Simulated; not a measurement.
**Current across vacuum gaps: Ru(0001) / 4.0 Å vacuum / Ru(0001) and others**

The current across several gaps between the same faces, first Ru(0001) / 4.0 Å vacuum / Ru(0001).

Method: plane-wave DFT, PBE, PAW files; density and current solved under bias between two reservoirs (Landauer), atoms on ideal sites; PAW set soft_1.

**1. Set-up**

The cell holds 24 atoms: 24 Ru. Cell: a = 2.706 Å, b = 2.706 Å, c = 65.101 Å, α = 90.0°, β = 90.0°, γ = 120.0°. It derives from Ru. Regions: left lead, 12 atoms (12 Ru); right lead, 12 atoms (12 Ru). Vacuum lies along c.

**2. The sweep at 4.0 Å**

The density is solved on a 8×8 mesh with one point along the slab's normal, since vacuum closes the cell; the transmission takes a finer 18×18 mesh, because tunnelling weighs small parts of the zone. The current is taken at 300 K, and the energy step of 0.036 eV resolves that Fermi function; the density is filled with the wider smearing of 0.1 eV, which the coarser mesh needs. The outer part of each lead acts as a reservoir.

Input file input.yaml:

```yaml
crystal:
  lattice:
    - [2.7058, 0.0, 0.0]
    - [-1.3529, 2.3432915376, 0.0]
    - [0.0, 0.0, 65.1009]
  atoms:
    - { symbol: Ru, position: [0.3333333333, 0.6666666667, 0.1075253952] }
    - { symbol: Ru, position: [0.6666666667, 0.3333333333, 0.1404120373] }
    - { symbol: Ru, position: [0.3333333333, 0.6666666667, 0.1732986794] }
    - { symbol: Ru, position: [0.6666666667, 0.3333333333, 0.2061853216] }
    - { symbol: Ru, position: [0.3333333333, 0.6666666667, 0.2390719637] }
    - { symbol: Ru, position: [0.6666666667, 0.3333333333, 0.2719586058] }
    - { symbol: Ru, position: [0.3333333333, 0.6666666667, 0.3048452479] }
    - { symbol: Ru, position: [0.6666666667, 0.3333333333, 0.33773189] }
    - { symbol: Ru, position: [0.3333333333, 0.6666666667, 0.3706185322] }
    - { symbol: Ru, position: [0.6666666667, 0.3333333333, 0.4035051743] }
    - { symbol: Ru, position: [0.3333333333, 0.6666666667, 0.4363918164] }
    - { symbol: Ru, position: [0.6666666667, 0.3333333333, 0.4692784585] }
    - { symbol: Ru, position: [0.6666666667, 0.3333333333, 0.5307215415] }
    - { symbol: Ru, position: [0.3333333333, 0.6666666667, 0.5636081836] }
    - { symbol: Ru, position: [0.6666666667, 0.3333333333, 0.5964948257] }
    - { symbol: Ru, position: [0.3333333333, 0.6666666667, 0.6293814678] }
    - { symbol: Ru, position: [0.6666666667, 0.3333333333, 0.66226811] }
    - { symbol: Ru, position: [0.3333333333, 0.6666666667, 0.6951547521] }
    - { symbol: Ru, position: [0.6666666667, 0.3333333333, 0.7280413942] }
    - { symbol: Ru, position: [0.3333333333, 0.6666666667, 0.7609280363] }
    - { symbol: Ru, position: [0.6666666667, 0.3333333333, 0.7938146784] }
    - { symbol: Ru, position: [0.3333333333, 0.6666666667, 0.8267013206] }
    - { symbol: Ru, position: [0.6666666667, 0.3333333333, 0.8595879627] }
    - { symbol: Ru, position: [0.3333333333, 0.6666666667, 0.8924746048] }
kpoints:
  mp_grid: { grid: [8, 8, 1] }
hamiltonian:
  xc: pbe
  pseudopotentials: { kind: paw, paw: { folder: soft_1 } }
scf:
  occupations: { method: fermi_dirac, width: 0.1 }
  max_iter: 80
output:
  current_voltage:
    leads: [[5, 7], [17, 19]]
    bias: [0.4, 0.8]
    kmesh: [18, 18]
    de: 0.036
    electrode_ends: [11, 12]
  write_potential: true
  write_density: true
  volumetric_format: npy
  elf: true
```

The run is started by

```bash
$ dft run input.yaml --threads 4 --pin off --max-ram 15360MiB --backend cpu --events-out ev --progress --plain --runs-dir out
```

Numbers of over 12 decimals in the logs are rounded to 6 here.

The program printed:

```text
Engine: dft, aarch64-unknown-linux-gnu
Pseudopotentials: kind: paw
Pseudopotential: Ru, paw, valence charge 16, recommended cutoff 420 eV (normal), soft_1/Ru.paw
Functional definition: PBE
  parameter kappa = 0.804
  parameter beta = 0.066725
  exchange = pbe_x(kappa = kappa, mu = beta*pi^2/3)
  correlation = pbe_c(beta = beta)
Crystal: 24 atoms, lattice volume = 412.771 Å³
Basis set: ecut = 420 eV, 8167 PW (Γ)
Bands: 231, of which v1, the nominal top of the filled ones, is band 192 counted from 1 (191 counted from 0)
Symmetry: 12 space group operations
Space group: P-6m2 (ITA 187), of the structure as read, at distance tolerance 7.4e-5 Å
k-points: 10 of 64 (time reversal used)
Non-local potential: Ru, projectors of the file, l = 0: 3, l = 1: 2, l = 2: 2, l = 3: 1
PAW form: soft (Blöchl's): semilocal exchange-correlation on the pseudo side does not see the compensation charge
PAW one-centre angular grid: Ru, 590 points (default); XC on 64 Gauss nodes
Initial density: superposition of atomic densities (neutral atoms: chi_scale 0, normalization atom)
Initial wavefunctions: pseudopotential atomic-orbital guess
Functional: x = pbe(κ = 0.804, μ = 0.219515), c = pbe(β = 0.066725)
SCF iter   1: F=—  HF=-141101.398542 eV  |F-HF|=—  |Δ(HF+E_count)|=         —  Δρ=1.07e-1  dr2=9.59e1  ethr=3.10e-3  ⟨swp⟩=6.9  Hψ=8552  notcnv=0  defer=13
preconditioner: auto → LDOS  [metal: Δε(μ)=0.015 eV  Ē_g=5.263 eV  σ=0.100 eV  W_gap=0.04  n_scr=84 (ndim 8)  ℏωp=25.3 eV  f_vac=0.180  D(μ)=17.70/eV (n_scr^D=146)  β→1.0]
SCF iter   2: F=—  HF=-141103.447315 eV  |F-HF|=—  |Δ(HF+E_count)|=    2.05e0  Δρ=1.15e-1  dr2=8.01e1  ethr=3.10e-3  ⟨swp⟩=3.5  Hψ=6324  notcnv=0  defer=20
SCF iter   3: F=—  HF=-141086.130179 eV  |F-HF|=—  |Δ(HF+E_count)|=    1.73e1  Δρ=6.32e-3  dr2=8.07e-1  ethr=3.10e-3  ⟨swp⟩=2.9  Hψ=5301  notcnv=0  defer=21
SCF iter   4: F=—  HF=-141086.093686 eV  |F-HF|=—  |Δ(HF+E_count)|=   3.65e-2  Δρ=2.53e-3  dr2=5.75e-2  ethr=2.10e-4  ⟨swp⟩=2.0  Hψ=3650  notcnv=0  defer=21
SCF iter   5: F=—  HF=-141086.086149 eV  |F-HF|=—  |Δ(HF+E_count)|=   7.54e-3  Δρ=8.89e-4  dr2=6.11e-3  ethr=1.50e-5  ⟨swp⟩=2.7  Hψ=3962  notcnv=0  defer=21
SCF iter   6: F=—  HF=-141086.085501 eV  |F-HF|=—  |Δ(HF+E_count)|=   6.48e-4  Δρ=3.66e-4  dr2=7.11e-4  ethr=1.59e-6  ⟨swp⟩=2.8  Hψ=4006  notcnv=0  defer=21
SCF iter   7: F=—  HF=-141086.085797 eV  |F-HF|=—  |Δ(HF+E_count)|=   2.96e-4  Δρ=1.60e-4  dr2=3.75e-4  ethr=1.85e-7  ⟨swp⟩=2.4  Hψ=3656  notcnv=0  defer=21
SCF iter   8: F=—  HF=-141086.085779 eV  |F-HF|=—  |Δ(HF+E_count)|=   1.80e-5  Δρ=5.34e-5  dr2=4.33e-5  ethr=9.77e-8  ⟨swp⟩=2.3  Hψ=3422  notcnv=0  defer=21
SCF iter   9: F=—  HF=-141086.086196 eV  |F-HF|=—  |Δ(HF+E_count)|=   4.17e-4  Δρ=2.60e-5  dr2=5.67e-6  ethr=1.13e-8  ⟨swp⟩=2.8  Hψ=3795  notcnv=0  defer=21
SCF iter  10: F=—  HF=-141086.086197 eV  |F-HF|=—  |Δ(HF+E_count)|=   1.20e-6  Δρ=8.36e-6  dr2=8.78e-7  ethr=1.48e-9  ⟨swp⟩=2.5  Hψ=3629  notcnv=0  defer=21
SCF iter  11: F=—  HF=-141086.086197 eV  |F-HF|=—  |Δ(HF+E_count)|=   3.60e-8  Δρ=3.28e-6  dr2=1.52e-7  ethr=2.29e-10  ⟨swp⟩=3.2  Hψ=4346  notcnv=0  defer=21
SCF iter  12: F=-141086.086197 eV  HF=-141086.086197 eV  |F-HF|=6.14e-9  |Δ(HF+E_count)|=   3.64e-9  Δρ=1.66e-6  dr2=2.24e-8  ethr=2.60e-11  ⟨swp⟩=6.7  Hψ=5616  notcnv=0
SCF 1 converged in 12 iterations: F = -141086.086197 eV  dr2 = 2.24e-8
  greatest PAW one-centre occupation: 1.000 electrons in one spin orbital (limit 2), on the Ru atom at site 9 (counted from 0), in its partial waves of l = 0
bias +0 V, iteration  1: dr2 2.72e-1 eV, mean Fermi level 17.3584 eV
bias +0 V, iteration  2: dr2 9.03e-3 eV, mean Fermi level 17.3621 eV
bias +0 V, iteration  3: dr2 1.78e-3 eV, mean Fermi level 17.3613 eV
bias +0 V, iteration  4: dr2 1.71e-4 eV, mean Fermi level 17.3617 eV
bias +0 V, iteration  5: dr2 8.17e-6 eV, mean Fermi level 17.3618 eV
bias +0 V, iteration  6: dr2 1.48e-6 eV, mean Fermi level 17.3618 eV
bias +0 V, iteration  7: dr2 1.49e-7 eV, mean Fermi level 17.3618 eV
bias +0 V, iteration  8: dr2 1.41e-8 eV, mean Fermi level 17.3618 eV
bias +0.4 V, iteration  1: dr2 2.77e2 eV, mean Fermi level 17.3753 eV
bias +0.4 V, iteration  2: dr2 5.95e1 eV, mean Fermi level 17.3685 eV
bias +0.4 V, iteration  3: dr2 2.48e-1 eV, mean Fermi level 17.3652 eV
bias +0.4 V, iteration  4: dr2 1.64e-2 eV, mean Fermi level 17.3648 eV
bias +0.4 V, iteration  5: dr2 1.87e-3 eV, mean Fermi level 17.3652 eV
bias +0.4 V, iteration  6: dr2 1.08e-4 eV, mean Fermi level 17.3650 eV
bias +0.4 V, iteration  7: dr2 7.57e-6 eV, mean Fermi level 17.3650 eV
bias +0.4 V, iteration  8: dr2 2.25e-6 eV, mean Fermi level 17.3650 eV
bias +0.4 V, iteration  9: dr2 2.75e-7 eV, mean Fermi level 17.3650 eV
bias +0.4 V, iteration 10: dr2 1.03e-8 eV, mean Fermi level 17.3650 eV
bias +0.8 V, iteration  1: dr2 8.74e-1 eV, mean Fermi level 17.3726 eV
bias +0.8 V, iteration  2: dr2 1.09e-1 eV, mean Fermi level 17.3730 eV
bias +0.8 V, iteration  3: dr2 8.35e-3 eV, mean Fermi level 17.3727 eV
bias +0.8 V, iteration  4: dr2 5.45e-4 eV, mean Fermi level 17.3726 eV
bias +0.8 V, iteration  5: dr2 4.30e-5 eV, mean Fermi level 17.3725 eV
bias +0.8 V, iteration  6: dr2 3.39e-6 eV, mean Fermi level 17.3724 eV
bias +0.8 V, iteration  7: dr2 1.08e-6 eV, mean Fermi level 17.3725 eV
bias +0.8 V, iteration  8: dr2 1.07e-7 eV, mean Fermi level 17.3725 eV
bias +0.8 V, iteration  9: dr2 1.99e-8 eV, mean Fermi level 17.3725 eV
transmission: 163 of 1628 steps passed
transmission: 326 of 1628 steps passed
[...]
transmission: 1628 of 1628 steps passed
WARN: The output density's exchange-correlation potential varies sharply where the density is thin. Do not read a vacuum level from v_tot or v_xc, or from such a field of the output density. On a cell that repeats whose density bears no net charge and no dipole along the vacuum's axis use v_es (v_loc + v_h of the components); under efield.dipole_correction with no amplitude use v_es + v_field, which holds any externa [...]
SCF converged after 12 iterations
Free energy (F): -141086.086197 eV
Harris-Foulkes:  -141086.086197 eV  (|F-HF|=6.14e-9)
Internal energy: -141085.378868 eV  (E = F + TS)
E sigma→0 (E₀):  -141085.732532 eV
Entropy (-TS):   -0.707329 eV (-29.472 meV/atom)
Fermi energy:    17.352108 eV
--- Per-component energies (eV) ---
  E_band       = -3604.433338
  E_kinetic    = 11034.147151
  E_local      = -692291.687421  (includes V_loc(G=0)·N_el)
  E_nonlocal   = 9906.785780
  E_hartree    = 339882.598709
  E_xc         = -4074.714662
  E_vxc        = -5152.282029  (∫ρ·V_xc dr)
  E_paw        = -84037.297440  (= ΣΔE_a)
  E_vpaw       = -6866.574860  (= ΣTr[D̂ρ^β])
  E_aug_tail   = 0.015022  (compensation charges beyond the density's cutoff)
  E_ewald      = 278494.773993
  E_smearing   = -0.707329  (= −TS)
  E_closure    = 0.000000  (closes the sum)
  Σ components = -141086.086197   (vs F -141086.086197, Δ=0.00e0)
--- Band table (eV; the first three rows and the last of 10) ---
  k-point 0: bands = [... 188 lower, 16.1024, 16.3503, 16.3503, 16.3510, 16.3510, 16.4425, 16.6850, 16.6850, ... 35 higher]
  k-point 1: bands = [... 188 lower, 15.9392, 15.9420, 15.9849, 15.9860, 16.0338, 16.2418, 16.2431, 16.3566, ... 35 higher]
  k-point 2: bands = [... 188 lower, 16.5853, 16.6352, 16.6354, 16.7400, 16.7469, 16.8361, 16.8686, 16.8697, ... 35 higher]
  k-point 9: bands = [... 188 lower, 17.8667, 18.0215, 18.0215, 18.1269, 18.2722, 18.2745, 18.3060, 18.3121, ... 35 higher]
--- Current–voltage curve ---
  leads      : [5, 7] from 7.00 to 30.55 and [17, 19] from 34.55 to 58.10 Å, reservoirs outside 21.99 and 43.11
  electrodes : end at 30.55 and 34.55 Å
  density    : 415 bands, filled at a thermal energy of 1.000e-1 eV; current at 300 K
  bias (V)   current (A)   every other point   every other energy   edges, levels   drop (V)   electrons moved   misfit (meV)   iterations
        +0      0.0000e0            0.0000e0             0.0000e0        0.0000e0     +0.000            0.00e0           67.8   8
      +0.4     7.4520e-6           7.1871e-6            7.4429e-6       3.1380e-7     +0.289           1.87e-3           82.2   10
      +0.8     1.4154e-5           1.4177e-5            1.4108e-5       2.0847e-7     +0.602           5.38e-3           96.0   9
  At 0 V the conductance is 2.4092e-5 S, 3.7997e14 S/m².
```

The job ended after 9.3 min (4 threads of Arm Neoverse V2, shared host; peak memory 4.4 GiB).

Reading the cycles: dr2 is the Hartree energy of the density residual (eV), the measure of convergence; HF is the Harris–Foulkes estimate of the energy, which meets the free energy F at convergence.

Numbers from this step:

| Item | Value |
| --- | --- |
| free energy | -141086.0862 eV |
| energy at zero smearing | -141085.7325 eV |
| Fermi energy | 17.35 eV |
| conductance at 0 V | 3.80e14 S/m² |
| conductance at 0 V per cell | 0.3109 G₀ |
| current at 0.4 V | 7.45e-6 A |
| voltage drop at 0.4 V | 0.2887 V |
| current at 0.8 V | 1.42e-5 A |
| voltage drop at 0.8 V | 0.6023 V |
| cell area | 6.340 Å² |
| I/V at the lowest positive bias, per cell | 0.2404 G₀ |

Cell area 6.340 Å². Table of current through one cell, I by bias:

```csv
bias (V),"current through one cell, I (μA)"
0.000,0
0.400,7.45
0.800,14.2
```

Curves for up to five of the biases; the window between the two Fermi levels is ±V/2. The transmission per spin, zone mean by energy, zero at the mean Fermi level; read off at these points:

```csv
energy (eV),0 V,0.4 V,0.8 V
-0.684,-,-,0.138
-0.648,-,-,0.150
-0.612,-,-,0.162
-0.576,-,-,0.139
-0.540,-,-,0.143
-0.504,-,-,0.127
-0.468,-,0.215,0.109
-0.432,-,0.224,0.171
-0.396,-,0.212,0.205
-0.360,-,0.207,0.235
-0.324,-,0.237,0.242
-0.288,0.251,0.224,0.245
-0.252,0.304,0.227,0.237
-0.216,0.288,0.210,0.230
-0.180,0.296,0.201,0.217
-0.144,0.250,0.200,0.207
-0.108,0.258,0.202,0.204
-0.072,0.291,0.216,0.196
-0.036,0.311,0.208,0.183
0.000,0.309,0.235,0.192
0.036,0.323,0.248,0.202
0.072,0.298,0.247,0.235
0.108,0.284,0.278,0.214
0.144,0.279,0.297,0.280
0.180,0.277,0.345,0.281
0.216,0.333,0.294,0.247
0.252,0.318,0.260,0.260
0.288,0.288,0.298,0.260
0.324,-,0.268,0.224
0.360,-,0.253,0.229
0.396,-,0.246,0.219
0.432,-,0.246,0.192
0.468,-,0.263,0.199
0.504,-,-,0.178
0.540,-,-,0.205
0.576,-,-,0.174
0.612,-,-,0.246
0.648,-,-,0.216
0.684,-,-,0.220
```

Open channels of the leads at 0 V, zone mean against energy, zero at the Fermi level:

```csv
energy (eV),channels left,channels right
-0.288,1.34,1.34
-0.252,1.34,1.34
-0.216,1.38,1.38
-0.180,1.41,1.41
-0.144,1.52,1.52
-0.108,1.45,1.45
-0.072,1.45,1.45
-0.036,1.43,1.43
0.000,1.41,1.41
0.036,1.41,1.41
0.072,1.41,1.41
0.108,1.41,1.41
0.144,1.40,1.40
0.180,1.28,1.28
0.216,1.30,1.30
0.252,1.30,1.30
0.288,1.27,1.27
```

Hartree potential energy less that at 0 V, planar mean against z:

```csv
z (Å),0.4 V (eV),0.8 V (eV)
0.0,5.1e-4,0.00962
2.5,0.0977,0.202
5.0,0.189,0.383
7.5,0.203,0.409
10.0,0.201,0.407
12.5,0.195,0.396
15.0,0.185,0.378
17.5,0.169,0.347
20.0,0.160,0.329
22.5,0.140,0.287
25.0,0.128,0.268
27.5,0.116,0.245
30.0,0.142,0.292
32.5,-0.0321,-0.0844
35.0,-0.134,-0.294
37.5,-0.115,-0.260
40.0,-0.134,-0.290
42.5,-0.147,-0.312
45.0,-0.163,-0.332
47.5,-0.167,-0.343
50.0,-0.180,-0.361
52.5,-0.188,-0.374
55.0,-0.194,-0.385
57.5,-0.196,-0.389
60.0,-0.187,-0.365
62.5,-0.100,-0.190
```

ELF in the ca plane at fractional y = 0.333, with atoms of Ru within 0.2 Å of it. It is the smooth field of the valence electrons, not physical close to the nuclei.

Ten even steps from '0' (0.00) to '9' (0.60), each cell a mean:
```
89854444444589754444444689744444444321000000
99974544454799964544444899954444555321000000
98984554554898974554545998964555665421000000
99974544454799964544444899954444554321000000
68744444444578644444444578644445443321000000
44444456544444444466544444444466532211000000
44444367634444444467534444444467532210000000
45444456544445444456444445444456533211000000
```
Columns run along c (16.0 Å, from fractional 0.72 to 0.97 of the cell), rows up along a (2.7 Å). Atoms in or near the plane, at fractional coordinates: Ru at (0.73, 0.67), Ru at (0.79, 0.67), Ru at (0.86, 0.67).

Electrostatic potential energy in the ca plane at fractional y = 0.333, with atoms of Ru within 0.2 Å of it. With pseudopotentials it is smooth inside the atoms' cores, unlike the true potential.

Ten even steps from '0' (-74 eV) to '9' (22 eV), each cell a mean:
```
53479988899743589988998643589988999999999999
10158999998510269999998400279999999999999999
00048999998400158999997300169999999999999999
20158999998510269999998410379999999999999999
65689988899855689988899755689888899999999999
88899876789988899876799988899866899999999999
99999865789999999866789999999866799999999999
88899877789988899877899888899877899999999999
```
Columns run along c (16.0 Å, from fractional 0.72 to 0.97 of the cell; values clipped at the 3rd and 97th percentile), rows up along a (2.7 Å). Atoms in or near the plane, at fractional coordinates: Ru at (0.73, 0.67), Ru at (0.79, 0.67), Ru at (0.86, 0.67).

Valence density in the ca plane at fractional y = 0.333, with atoms of Ru within 0.2 Å of it. It is the smooth field of the valence electrons, not physical close to the nuclei.

Ten even steps from '0' (0 e/Å³) to '9' (11 e/Å³), each cell a mean:
```
23200000000123200000000133100000000000000000
58620000000268510000000377410000000000000000
79720000000379610000000489510000000000000000
57510000000257410000000266300000000000000000
12100000000012100000000022100000000000000000
00000011000000000011000000000011000000000000
00000011100000000011000000000011000000000000
00000001000000000001000000000011000000000000
```
Columns run along c (16.0 Å, from fractional 0.72 to 0.97 of the cell), rows up along a (2.7 Å). Atoms in or near the plane, at fractional coordinates: Ru at (0.73, 0.67), Ru at (0.79, 0.67), Ru at (0.86, 0.67).

I/V at 0.4 V is 0.2404 G0 per cell. The conductance at 0 V is 1.3 times that: the 0 V transmission averaged over ±0.2 eV is 0.29; the step from there to 0.24 is the change of the transmission under bias.

By hand: at 0.8 V the transmission averages 0.228 per spin between −V/2 and V/2, so I ≈ G0 T V = 7.748×10⁻⁵ S × 0.228 × 0.8 V = 1.4e-5 A, against 1.4e-5 A from the program's sum.

(Part 1 of 2 ends here.)

[Logs are printed without paths, hosts, clocks, repeated set-up lines and the standing remarks that a program may print on its own settings, such as how far it seeks lower states.]

[Hosts, paths, dates, database ids (printed as entryN), source tags and the programs' standing remarks are cut or masked in the printed files.]
